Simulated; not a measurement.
# Does disorder add resistance in series? Ru(0001) layers with 75 % V

Two lengths of the disordered region are known. What area resistance does the third give?

**Method.** Plane waves with PAW datasets at their recommended cutoffs (420 eV for most), Fermi-Dirac smearing; ballistic transmission by layer matching. The area resistance is RA = A (h/2e²)(1/T − 1/N), with T the zone-mean transmission per spin and N the lead's channels, both averaged over a few energies near the Fermi level; for magnets each spin is taken apart, with h/e², and the two conduct in parallel. Lateral cell 2x2, PBE, a fresh random draw for each length.

Results; the value marked ? is to be predicted:

```tsv
length (Å)	channels N	RA (fΩ m²)
4.28	5.467	0.834
12.8	5.460	1.71
21.4	5.460	?
```

Worked fit:

Ohm's law makes RA linear in the length: the slope is (1.71 − 0.834)/(12.8 − 4.28) = 0.102 fΩ m² per Å, or 102 µΩ cm. Then 1.71 + 0.102 × 8.56. Predicted: 2.58 fΩ m².

What the run gave:

2.31 fΩ m², so the prediction is 12 % too high. The three lengths together give 86 µΩ cm. The two increments are 0.87 and 0.60 fΩ m²; with one draw for each length, their difference can't be told from scatter.

**Limits.** The scatterers repeat sideways with the small cell. The slope is a raw one; a model of isotropic scattering puts it 1.00 times the bulk value over these lengths. Atoms sit unrelaxed on the host's lattice, and the pair may not mix at random in practice.

Wall times in the study that this comes from, which may hold more runs than are used here (SCF and transmission, PBE, k-mesh 5×5×1, cutoff 420 eV), all on 4 threads of Arm Neoverse V1, shared host:

| formula | atoms | wall time |
| --- | --- | --- |
| VRu7 | 48 | 5 min |
| V9Ru23 | 64 | 19 min |
| V3Ru5 | 80 | 32 min |

[Logs are printed without paths, hosts, clocks, repeated set-up lines and the standing remarks that a program may print on its own settings, such as how far it seeks lower states.]
